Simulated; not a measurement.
# 6-layer 1T-PtTe2 (AA) in a perpendicular field

What dipole does a perpendicular field induce in the 6-layer 1T-PtTe2 (AA)? A positive field points along +c.

Main program and level: unnamed code; plane-wave DFT, PBE-D3(BJ), built-in PAW.

### 1. The starting structure

The cell holds 18 atoms: 12 Te and 6 Pt. Its edges and angles: a = 4.020 Å, b = 4.020 Å, c = 93.390 Å, α = 90.0°, β = 90.0°, γ = 120.0°. Regions: layer 1: 1T-PtTe2, 3 atoms (2 Te and 1 Pt); layer 2: 1T-PtTe2, 3 atoms (2 Te and 1 Pt); layer 3: 1T-PtTe2, 3 atoms (2 Te and 1 Pt); layer 4: 1T-PtTe2, 3 atoms (2 Te and 1 Pt); layer 5: 1T-PtTe2, 3 atoms (2 Te and 1 Pt); layer 6: 1T-PtTe2, 3 atoms (2 Te and 1 Pt). Vacuum lies along c.

### 2. Relaxation

The starting cell is a guess, so the in-plane lattice and the atoms are relaxed first, with the slab cut off from its images along the normal.

Input file input.yaml:

```yaml
crystal:
  lattice:
    - [4.02, 0.0, 0.0]
    - [-2.01, 3.4814221232, 0.0]
    - [0.0, 0.0, 93.3899606562]
  atoms:
    - { symbol: Te, position: [0.6666666667, 0.3333333333, 0.3330122401] }
    - { symbol: Pt, position: [0.0, 0.0, 0.3461203234] }
    - { symbol: Te, position: [0.3333333333, 0.6666666667, 0.3592284068] }
    - { symbol: Te, position: [0.6666666667, 0.3333333333, 0.3945641107] }
    - { symbol: Pt, position: [0.0, 0.0, 0.4076721941] }
    - { symbol: Te, position: [0.3333333333, 0.6666666667, 0.4207802774] }
    - { symbol: Te, position: [0.6666666667, 0.3333333333, 0.4561159814] }
    - { symbol: Pt, position: [0.0, 0.0, 0.4692240647] }
    - { symbol: Te, position: [0.3333333333, 0.6666666667, 0.482332148] }
    - { symbol: Te, position: [0.6666666667, 0.3333333333, 0.517667852] }
    - { symbol: Pt, position: [0.0, 0.0, 0.5307759353] }
    - { symbol: Te, position: [0.3333333333, 0.6666666667, 0.5438840186] }
    - { symbol: Te, position: [0.6666666667, 0.3333333333, 0.5792197226] }
    - { symbol: Pt, position: [0.0, 0.0, 0.5923278059] }
    - { symbol: Te, position: [0.3333333333, 0.6666666667, 0.6054358893] }
    - { symbol: Te, position: [0.6666666667, 0.3333333333, 0.6407715932] }
    - { symbol: Pt, position: [0.0, 0.0, 0.6538796766] }
    - { symbol: Te, position: [0.3333333333, 0.6666666667, 0.6669877599] }
  periodic: [true, true, false]
kpoints:
  mp_grid: { grid: [12, 12, 1] }
hamiltonian:
  xc: pbe
  dispersion: d3bj
scf:
  occupations: { method: fermi_dirac, width: 0.05 }
  convergence: { dr2_threshold: 1.0e-09 }
relax:
  f_tol: 0.004
  max_steps: 90
  cell: {}
output:
  write_potential: true
  write_density: true
  volumetric_format: npy
```

Run with:

```bash
$ dft run input.yaml --threads 4 --pin off --max-ram 16384MiB --backend cpu --events-out ev --progress --plain --runs-dir out
```

Numbers of over 12 decimals in the logs are rounded to 6 here.

Log:

```text
Warning: relax.cell: scf.convergence.dr2_threshold = 1e-9 eV is looser than the 1.0609373793e-10 eV advised for a relaxation that steers and ends on the stress (1e-10 eV for each atom of the cell: 18, times the square of relax.cell.stress_2d_tol = 0.05 N/m over 41.2 Å (the atoms' height at the walk's start and 5 Å past either face), 1.214e-2 GPa, over a crystal's default 0.05). What an SCF threshold leaves in a stress goes as its square root, and in the free energy as the threshold itself, and one threshold admits the most on a small cell: [figures from the program's tests cut] Set scf.convergence.dr2_threshold to 1.0609373793e-10 eV or tighter. [rest of the remark cut]
Engine: dft, aarch64-unknown-linux-gnu
Pseudopotentials: kind: paw
Pseudopotential: Te, paw, valence charge 16, recommended cutoff 420 eV (normal), Te.paw
Pseudopotential: Pt, paw, valence charge 18, recommended cutoff 420 eV (normal), Pt.paw
Functional definition: PBE
  parameter kappa = 0.804
  parameter beta = 0.066725
  exchange = pbe_x(kappa = kappa, mu = beta*pi^2/3)
  correlation = pbe_c(beta = beta)
Crystal: 18 atoms, lattice volume = 1307.022 Å³
Basis set: ecut = 420 eV, 25669 PW (Γ), exchange–correlation on 54×54×1250 points (8 copies of the dense FFT grid, shifted against one another)
Bands: 180, of which v1, the nominal top of the filled ones, is band 150 counted from 1 (149 counted from 0)
Symmetry: 12 space group operations
Space group: P-3m1 (ITA 164), of the structure as read, at distance tolerance 1.1e-4 Å
k-points: 19 of 144
Non-local potential: Te, projectors of the file, l = 0: 2, l = 1: 2, l = 2: 2, l = 3: 2
Non-local potential: Pt, projectors of the file, l = 0: 3, l = 1: 2, l = 2: 2, l = 3: 1
PAW form: soft (Blöchl's): semilocal exchange-correlation on the pseudo side does not see the compensation charge
PAW one-centre angular grid: Te, 590 points (default); XC on 64 Gauss nodes
PAW one-centre angular grid: Pt, 590 points (default); XC on 64 Gauss nodes
Initial density: superposition of atomic densities (neutral atoms: chi_scale 0, normalization atom), corrected by the library's trained network
Initial wavefunctions: pseudopotential atomic-orbital guess
Functional: x = pbe(κ = 0.804, μ = 0.219515), c = pbe(β = 0.066725)
SCF iter   1: F=—  HF=-158910.912936 eV  |F-HF|=—  |Δ(HF+E_count)|=         —  Δρ=1.46e-3  dr2=1.50e-1  ethr=1.77e-3  ⟨swp⟩=13.6  Hψ=22193  notcnv=0  defer=165
preconditioner: auto → LDOS  [metal: Δε(μ)=0.058 eV  Ē_g=9.051 eV  σ=0.050 eV  W_gap=0.28  n_scr=260 (ndim 8)  ℏωp=11.8 eV  f_vac=0.630  D(μ)=5.09/eV (n_scr^D=24)  β→1.0]
SCF iter   2: F=—  HF=-158910.914069 eV  |F-HF|=—  |Δ(HF+E_count)|=   1.13e-3  Δρ=1.45e-3  dr2=6.69e-2  ethr=5.00e-5  ⟨swp⟩=3.8  Hψ=8010  notcnv=0  defer=276
SCF iter   3: F=—  HF=-158910.897619 eV  |F-HF|=—  |Δ(HF+E_count)|=   1.64e-2  Δρ=2.42e-4  dr2=4.45e-3  ethr=2.23e-5  ⟨swp⟩=2.9  Hψ=6372  notcnv=0  defer=276
SCF iter   4: F=—  HF=-158910.897257 eV  |F-HF|=—  |Δ(HF+E_count)|=   3.63e-4  Δρ=7.60e-5  dr2=3.75e-4  ethr=1.48e-6  ⟨swp⟩=3.4  Hψ=6230  notcnv=0  defer=276
SCF iter   5: F=—  HF=-158910.897266 eV  |F-HF|=—  |Δ(HF+E_count)|=   9.11e-6  Δρ=3.55e-5  dr2=8.05e-5  ethr=1.25e-7  ⟨swp⟩=3.1  Hψ=6404  notcnv=0  defer=276
SCF iter   6: F=—  HF=-158910.897294 eV  |F-HF|=—  |Δ(HF+E_count)|=   2.85e-5  Δρ=1.39e-5  dr2=4.18e-6  ethr=2.68e-8  ⟨swp⟩=3.3  Hψ=5290  notcnv=0  defer=276
SCF iter   7: F=—  HF=-158910.897165 eV  |F-HF|=—  |Δ(HF+E_count)|=   1.30e-4  Δρ=4.81e-6  dr2=5.93e-7  ethr=1.39e-9  ⟨swp⟩=3.0  Hψ=6675  notcnv=0  defer=276
SCF iter   8: F=—  HF=-158910.897165 eV  |F-HF|=—  |Δ(HF+E_count)|=   7.16e-7  Δρ=1.79e-6  dr2=5.68e-8  ethr=1.98e-10  ⟨swp⟩=3.1  Hψ=5595  notcnv=0  defer=276
SCF iter   9: F=—  HF=-158910.897165 eV  |F-HF|=—  |Δ(HF+E_count)|=   4.67e-8  Δρ=6.04e-7  dr2=6.90e-9  ethr=1.89e-11  ⟨swp⟩=3.9  Hψ=7464  notcnv=0  defer=276
SCF iter  10: F=-158910.897165 eV  HF=-158910.897165 eV  |F-HF|=1.16e-8  |Δ(HF+E_count)|=   8.99e-9  Δρ=2.15e-7  dr2=8.61e-10  ethr=1.00e-12  ⟨swp⟩=11.9  Hψ=24457  notcnv=0
SCF 1 converged in 10 iterations: F = -158910.897165 eV  dr2 = 8.61e-10
  greatest PAW one-centre occupation: 1.000 electrons in one spin orbital (limit 2), on the Pt atom at site 16 (counted from 0), in its partial waves of l = 0
relax step   1: F+E_penalty+E_count = -158910.89716545 eV  Δ(F+E_penalty+E_count) = +0.000e0 eV  max|allowed force component| = 2.093e0 eV/Å  Δτ_max = 0.0000 Å  P = +25.407 N/m  Ω = 1307.022 Å³  fix = [c, alpha, beta]  reactions: c +0.000 N/m  (10 SCF iters, accepted)
Crystal: 18 atoms, lattice volume = 1333.397 Å³
Basis set: ecut = 420 eV, 26029 PW (Γ), exchange–correlation on 54×54×1250 points (8 copies of the dense FFT grid, shifted against one another)
Initial density: handed on by an earlier stage of this run
Initial wavefunctions: those handed on with the density
iter 1 solved again at ethr=1.96e-4 eV; its pass at ethr=3.10e-3 eV (dr2=5.88e-1 eV) is discarded
SCF iter   1: F=—  HF=-158912.826451 eV  |F-HF|=—  |Δ(HF+E_count)|=         —  Δρ=6.24e-3  dr2=5.98e-1  ethr=1.96e-4  ⟨swp⟩=7.3  Hψ=21903  notcnv=0  defer=7
preconditioner: auto → LDOS  [metal: Δε(μ)=0.016 eV  Ē_g=8.432 eV  σ=0.050 eV  W_gap=0.08  n_scr=272 (ndim 8)  ℏωp=11.7 eV  f_vac=0.625  D(μ)=7.26/eV (n_scr^D=28)  β→1.0]
SCF iter   2: F=—  HF=-158912.820874 eV  |F-HF|=—  |Δ(HF+E_count)|=   5.58e-3  Δρ=3.21e-3  dr2=3.29e-1  ethr=1.96e-4  ⟨swp⟩=5.8  Hψ=9601  notcnv=0  defer=147
SCF iter   3: F=—  HF=-158912.759823 eV  |F-HF|=—  |Δ(HF+E_count)|=   6.11e-2  Δρ=9.62e-4  dr2=3.06e-2  ethr=1.10e-4  ⟨swp⟩=3.8  Hψ=7004  notcnv=0  defer=300
SCF iter   4: F=—  HF=-158912.754108 eV  |F-HF|=—  |Δ(HF+E_count)|=   5.72e-3  Δρ=1.93e-4  dr2=1.26e-3  ethr=1.02e-5  ⟨swp⟩=3.0  Hψ=6493  notcnv=0  defer=300
SCF iter   5: F=—  HF=-158912.754164 eV  |F-HF|=—  |Δ(HF+E_count)|=   5.68e-5  Δρ=4.41e-5  dr2=1.65e-4  ethr=4.19e-7  ⟨swp⟩=3.3  Hψ=5912  notcnv=0  defer=300
SCF iter   6: F=—  HF=-158912.754185 eV  |F-HF|=—  |Δ(HF+E_count)|=   2.09e-5  Δρ=1.86e-5  dr2=2.48e-5  ethr=5.51e-8  ⟨swp⟩=3.1  Hψ=5317  notcnv=0  defer=300
SCF iter   7: F=—  HF=-158912.754088 eV  |F-HF|=—  |Δ(HF+E_count)|=   9.69e-5  Δρ=7.06e-6  dr2=2.51e-6  ethr=8.26e-9  ⟨swp⟩=2.7  Hψ=5080  notcnv=0  defer=300
SCF iter   8: F=—  HF=-158912.754088 eV  |F-HF|=—  |Δ(HF+E_count)|=   4.41e-7  Δρ=2.55e-6  dr2=4.29e-7  ethr=8.35e-10  ⟨swp⟩=3.0  Hψ=5412  notcnv=0  defer=300
SCF iter   9: F=—  HF=-158912.754088 eV  |F-HF|=—  |Δ(HF+E_count)|=   4.48e-7  Δρ=9.66e-7  dr2=2.87e-8  ethr=1.43e-10  ⟨swp⟩=2.9  Hψ=5092  notcnv=0  defer=300
[...]
relax step  13: F+E_penalty+E_count = -158913.66789437 eV  Δ(F+E_penalty+E_count) = -9.644e-5 eV  max|allowed force component| = 2.643e-3 eV/Å  Δτ_max = 0.0032 Å  P = +0.022 N/m  Ω = 1319.873 Å³  energy of the carried Pulay correction = -1.182e-3 eV  fix = [c, alpha, beta]  reactions: c +0.000 N/m  (7 SCF iters, accepted)
Basis set: ecut = 420 eV, 25825 PW (Γ), exchange–correlation on 60×60×1250 points (8 copies of the dense FFT grid, shifted against one another)
Initial wavefunctions: pseudopotential atomic-orbital guess (no wavefunctions were taken with the density)
iter 1 solved again at ethr=1.28e-7 eV; its pass at ethr=3.10e-3 eV (dr2=3.84e-4 eV) is discarded
SCF iter   1: F=—  HF=-158913.664072 eV  |F-HF|=—  |Δ(HF+E_count)|=         —  Δρ=6.99e-5  dr2=1.63e-6  ethr=1.28e-7  ⟨swp⟩=8.1  Hψ=35846  notcnv=0  defer=8
preconditioner: auto → LDOS  [metal: Δε(μ)=0.040 eV  Ē_g=8.743 eV  σ=0.050 eV  W_gap=0.20  n_scr=272 (ndim 8)  ℏωp=11.7 eV  f_vac=0.660  D(μ)=7.14/eV (n_scr^D=28)  β→1.0]
SCF iter   2: F=—  HF=-158913.669009 eV  |F-HF|=—  |Δ(HF+E_count)|=   4.94e-3  Δρ=2.46e-6  dr2=2.36e-7  ethr=5.45e-10  ⟨swp⟩=4.7  Hψ=11902  notcnv=0  defer=25
SCF iter   3: F=—  HF=-158913.669001 eV  |F-HF|=—  |Δ(HF+E_count)|=   8.06e-6  Δρ=9.19e-7  dr2=2.83e-8  ethr=7.87e-11  ⟨swp⟩=3.1  Hψ=7135  notcnv=0  defer=27
SCF iter   4: F=—  HF=-158913.669006 eV  |F-HF|=—  |Δ(HF+E_count)|=   5.70e-6  Δρ=3.62e-7  dr2=5.55e-9  ethr=9.45e-12  ⟨swp⟩=3.2  Hψ=6795  notcnv=0  defer=27
SCF iter   5: F=-158913.669006 eV  HF=-158913.669006 eV  |F-HF|=6.66e-8  |Δ(HF+E_count)|=   7.95e-8  Δρ=1.61e-7  dr2=6.24e-10  ethr=1.00e-12  ⟨swp⟩=27.0  Hψ=34962  notcnv=0
SCF 14 converged in 5 iterations: F = -158913.669006 eV  dr2 = 6.24e-10
relax step  14: F+E_penalty+E_count = -158913.66900649 eV  Δ(F+E_penalty+E_count) = -1.112e-3 eV  max|allowed force component| = 2.620e-3 eV/Å  Δτ_max = 0.0000 Å  P = +0.014 N/m  Ω = 1319.873 Å³  fix = [c, alpha, beta]  reactions: c +0.000 N/m  stress off target by 1.41e-2 N/m on what of the cell is left free  SCF on the basis re-selected at this cell (its energy is not comparable with the rows above)  (5 SCF iters)
basis re-selected at this cell: Δ(F+E_penalty+E_count) = -1.112e-3 eV, ΔP = -0.008 N/m vs the last step (what re-selecting the basis moved, of the pressure what is left beyond the Pulay correction that the steps carried, after the strain that the cell walked since its last selection, with what the two solves' SCF thresholds leave and, on support functions, any second-order correction that the steps lacked; it is no measure of the basis error at this ecutwfc). The dense FFT grid was sized anew with the basis: this SCF ran on 30×30×625 points, the steps before it on 27×27×625, so part of this shift can come from that change (see relax.cell in the input reference). [rest of the remark cut]
WARN: The output density's exchange-correlation potential varies sharply where the density is thin. Do not read a vacuum level from v_tot or v_xc, or from such a field of the output density. On a cell that repeats whose density bears no net charge and no dipole along the vacuum's axis use v_es (v_loc + v_h of the components); under efield.dipole_correction with no amplitude use v_es + v_field, which holds any externa [...]
SCF converged after 5 iterations
Free energy (F): -158913.669006 eV
Harris-Foulkes:  -158913.669006 eV  (|F-HF|=6.66e-8)
Internal energy: -158913.611302 eV  (E = F + TS)
E sigma→0 (E₀):  -158913.640154 eV
Entropy (-TS):   -0.057704 eV (-3.206 meV/atom)
Fermi energy:    -4.364083 eV
--- Per-component energies (eV) ---
  E_band       = -9622.317916
  E_kinetic    = 6007.455095
  E_local      = -7617190.629868  (includes V_loc(G=0)·N_el)
  E_nonlocal   = -2528.479083
  E_hartree    = 3806732.366796
  E_xc         = -3070.434100
  E_vxc        = -3078.127283  (∫ρ·V_xc dr)
  E_paw        = -112675.876847  (= ΣΔE_a)
  E_vpaw       = -6297.306713  (= ΣTr[D̂ρ^β])
  E_aug_tail   = -0.000881  (compensation charges beyond the density's cutoff)
  E_ewald      = 3763821.452340
  E_disp       = -9.464757  (pairwise vdW)
  E_smearing   = -0.057704  (= −TS)
  E_closure    = 0.000000  (closes the sum)
  Σ components = -158913.669006   (vs F -158913.669006, Δ=0.00e0)
--- Forces (eV/Å), atoms counted from 1 ---
  atom   1  Te     0.00000000     0.00000000    -0.00262009
  atom   2  Pt    -0.00000000    -0.00000000    -0.00026705
  atom   3  Te     0.00000000    -0.00000000     0.00228594
  atom   4  Te     0.00000000     0.00000000     0.00031054
  atom   5  Pt    -0.00000000    -0.00000000     0.00019321
  atom   6  Te    -0.00000000     0.00000000     0.00128052
  atom   7  Te     0.00000000     0.00000000     0.00082641
  atom   8  Pt     0.00000000    -0.00000000    -0.00064065
  atom   9  Te     0.00000000    -0.00000000    -0.00202731
  atom  10  Te     0.00000000     0.00000000     0.00202731
  atom  11  Pt     0.00000000     0.00000000     0.00064065
  atom  12  Te     0.00000000    -0.00000000    -0.00082641
  atom  13  Te    -0.00000000     0.00000000    -0.00128052
  atom  14  Pt    -0.00000000     0.00000000    -0.00019321
  atom  15  Te     0.00000000    -0.00000000    -0.00031054
  atom  16  Te    -0.00000000     0.00000000    -0.00228594
  atom  17  Pt     0.00000000     0.00000000     0.00026705
  atom  18  Te     0.00000000    -0.00000000     0.00262009
  max |Σ_I F_I| component: 7.66e-18 eV/Å
--- 2D stress c σ (N/m, compression-positive) ---
        0.014090       0.000000      -0.000000
        0.000000       0.014090      -0.000000
       -0.000000      -0.000000       0.000000
  P = ½ c Tr σ = 0.0141 N/m
--- Band table (eV; the first three rows and the last of 19) ---
  k-point 0: bands = [... 146 lower, -4.7426, -4.0923, -3.4765, -3.4646, -3.4646, -3.2112, -3.2112, -2.9684, ... 26 higher]
  k-point 1: bands = [... 146 lower, -4.2804, -4.2072, -3.9759, -3.6542, -3.6175, -3.4016, -3.3246, -3.1105, ... 26 higher]
  k-point 2: bands = [... 146 lower, -4.9921, -4.6567, -4.3315, -3.9822, -3.8575, -3.6163, -3.5177, -3.4932, ... 26 higher]
  k-point 18: bands = [... 146 lower, -6.3431, -6.3431, -6.1410, -6.1410, -4.4894, -4.4894, -4.1285, -4.1285, ... 26 higher]
  the weakly bound empty levels are not read free of the cell's end (no_gap_told)
--- Relaxed structure (13 steps of the walk, 13 accepted, 1 SCFs on fresh bases) ---
  F+E_penalty+E_count = -158913.66900649 eV   max|allowed force component| = 2.620e-3 eV/Å   (the final SCF, on the basis selected at the relaxed cell)
  cell:  # Å, volume = 1319.8730 Å³
    - [4.039714, 0, 0]
    - [-2.019857, 3.498495, 0]
    - [0, 0, 93.3899606562]
  atoms:
    - { symbol: Te, position: [0.666667, 0.333333, 0.348344] }
    - { symbol: Pt, position: [8.487523574891449e-18, 1.6975047149782916e-17, 0.363220] }
    - { symbol: Te, position: [0.333333, 0.666667, 0.377652] }
    - { symbol: Te, position: [0.666667, 0.333333, 0.403332] }
    - { symbol: Pt, position: [5.072126877356526e-18, 1.014425375471305e-17, 0.417891] }
    - { symbol: Te, position: [0.333333, 0.666667, 0.432576] }
    - { symbol: Te, position: [0.666667, 0.333333, 0.458010] }
    - { symbol: Pt, position: [1.6939589502290776e-18, 3.387917900458152e-18, 0.472637] }
    - { symbol: Te, position: [0.333333, 0.666667, 0.487325] }
    - { symbol: Te, position: [0.666667, 0.333333, 0.512675] }
    - { symbol: Pt, position: [-1.6939589502290749e-18, -3.387917900458151e-18, 0.527363] }
    - { symbol: Te, position: [0.333333, 0.666667, 0.541990] }
    - { symbol: Te, position: [0.666667, 0.333333, 0.567424] }
    - { symbol: Pt, position: [-5.0721268773565254e-18, -1.0144253754713051e-17, 0.582109] }
    - { symbol: Te, position: [0.333333, 0.666667, 0.596668] }
    - { symbol: Te, position: [0.666667, 0.333333, 0.622348] }
    - { symbol: Pt, position: [-8.487523574891454e-18, -1.697504714978292e-17, 0.636780] }
    - { symbol: Te, position: [0.333333, 0.666667, 0.651656] }
```

Elapsed: 28 min, on 4 threads of Arm Neoverse V1, shared host; peak memory 6.1 GiB.

The steps of the relaxation:

| step | energy less that of the first step (eV) | largest force component (eV/Å) | volume (Å³) |
| --- | --- | --- | --- |
| 1 | 0.0000 | 2.0928 | 1307.02 |
| 2 | -1.8569 | 0.4728 | 1333.40 |
| 3 | -2.2113 | 0.1800 | 1288.70 |
| 4 | -2.3125 | 0.1225 | 1286.52 |
| 5 | -2.4206 | 0.1109 | 1291.84 |
| 6 | -2.5203 | 0.0812 | 1295.91 |
| 7 | -2.6188 | 0.0976 | 1299.40 |
| 8 | -2.6821 | 0.1079 | 1303.56 |
| 9 | -2.7362 | 0.0759 | 1310.76 |
| 10 | -2.7660 | 0.0533 | 1316.31 |
| 11 | -2.7684 | 0.0363 | 1319.83 |
| 12 | -2.7706 | 0.0054 | 1320.47 |
| 13 | -2.7707 | 0.0026 | 1319.87 |
| 14* | -2.7718 | 0.0026 | 1319.87 |

Relaxation steps marked * repeat the geometry before them on a plane-wave basis chosen anew for their cell, so energy and pressure can jump there.

Forces are held to the 12 operations that the run works with; a distortion that breaks them can't arise in this run.

| cell as run | before | after | change |
| --- | --- | --- | --- |
| a (Å) | 4.020 | 4.040 | +0.5 % |
| b (Å) | 4.020 | 4.040 | +0.5 % |

The atoms that moved most (Å, along periodic axes as changes of fractional coordinates times the final cell, across vacuum about the mean position):

| atom | dx | dy | dz | length |
| --- | --- | --- | --- | --- |
| Te16 | 0.000 | 0.000 | -1.721 | 1.721 |
| Te3 | 0.000 | 0.000 | 1.721 | 1.721 |
| Pt2 | 0.000 | 0.000 | 1.597 | 1.597 |
| Pt17 | 0.000 | 0.000 | -1.597 | 1.597 |
| Te1 | 0.000 | 0.000 | 1.432 | 1.432 |
| Te18 | 0.000 | 0.000 | -1.432 | 1.432 |
| Te13 | 0.000 | 0.000 | -1.102 | 1.102 |
| Te6 | 0.000 | 0.000 | 1.102 | 1.102 |

The relaxed structure:

```cif
data_structure
_symmetry_space_group_name_H-M 'P 1'
_symmetry_Int_Tables_number 1
_cell_length_a 4.0397
_cell_length_b 4.0397
_cell_length_c 93.3900
_cell_angle_alpha 90.000
_cell_angle_beta 90.000
_cell_angle_gamma 120.000
_cell_volume 1319.87
loop_
_atom_site_label
_atom_site_type_symbol
_atom_site_fract_x
_atom_site_fract_y
_atom_site_fract_z
_atom_site_occupancy
Te1 Te 0.66667 0.33333 0.34834 1
Pt2 Pt 0.00000 0.00000 0.36322 1
Te3 Te 0.33333 0.66667 0.37765 1
Te4 Te 0.66667 0.33333 0.40333 1
Pt5 Pt 0.00000 0.00000 0.41789 1
Te6 Te 0.33333 0.66667 0.43258 1
Te7 Te 0.66667 0.33333 0.45801 1
Pt8 Pt 0.00000 0.00000 0.47264 1
Te9 Te 0.33333 0.66667 0.48732 1
Te10 Te 0.66667 0.33333 0.51268 1
Pt11 Pt 0.00000 0.00000 0.52736 1
Te12 Te 0.33333 0.66667 0.54199 1
Te13 Te 0.66667 0.33333 0.56742 1
Pt14 Pt 0.00000 0.00000 0.58211 1
Te15 Te 0.33333 0.66667 0.59667 1
Te16 Te 0.66667 0.33333 0.62235 1
Pt17 Pt 0.00000 0.00000 0.63678 1
Te18 Te 0.33333 0.66667 0.65166 1
```

Numbers from this step:

| Quantity | Value |
| --- | --- |
| energy at zero smearing | -158913.6402 eV |

The lattice constant a goes from 4.020 to 4.040 Å.

(Continued in part 2 of 2.)

[Logs are printed without paths, hosts, clocks, repeated set-up lines and the standing remarks that a program may print on its own settings, such as how far it seeks lower states.]

[Hosts, paths, dates, database ids (printed as entryN), source tags and the programs' standing remarks are cut or masked in the printed files.]

[Maps of the electrostatic potential energy from the program leave out the sawtooth potential of an applied field or a dipole correction, so their vacuum need not be flat; planar profiles and work functions include it.]
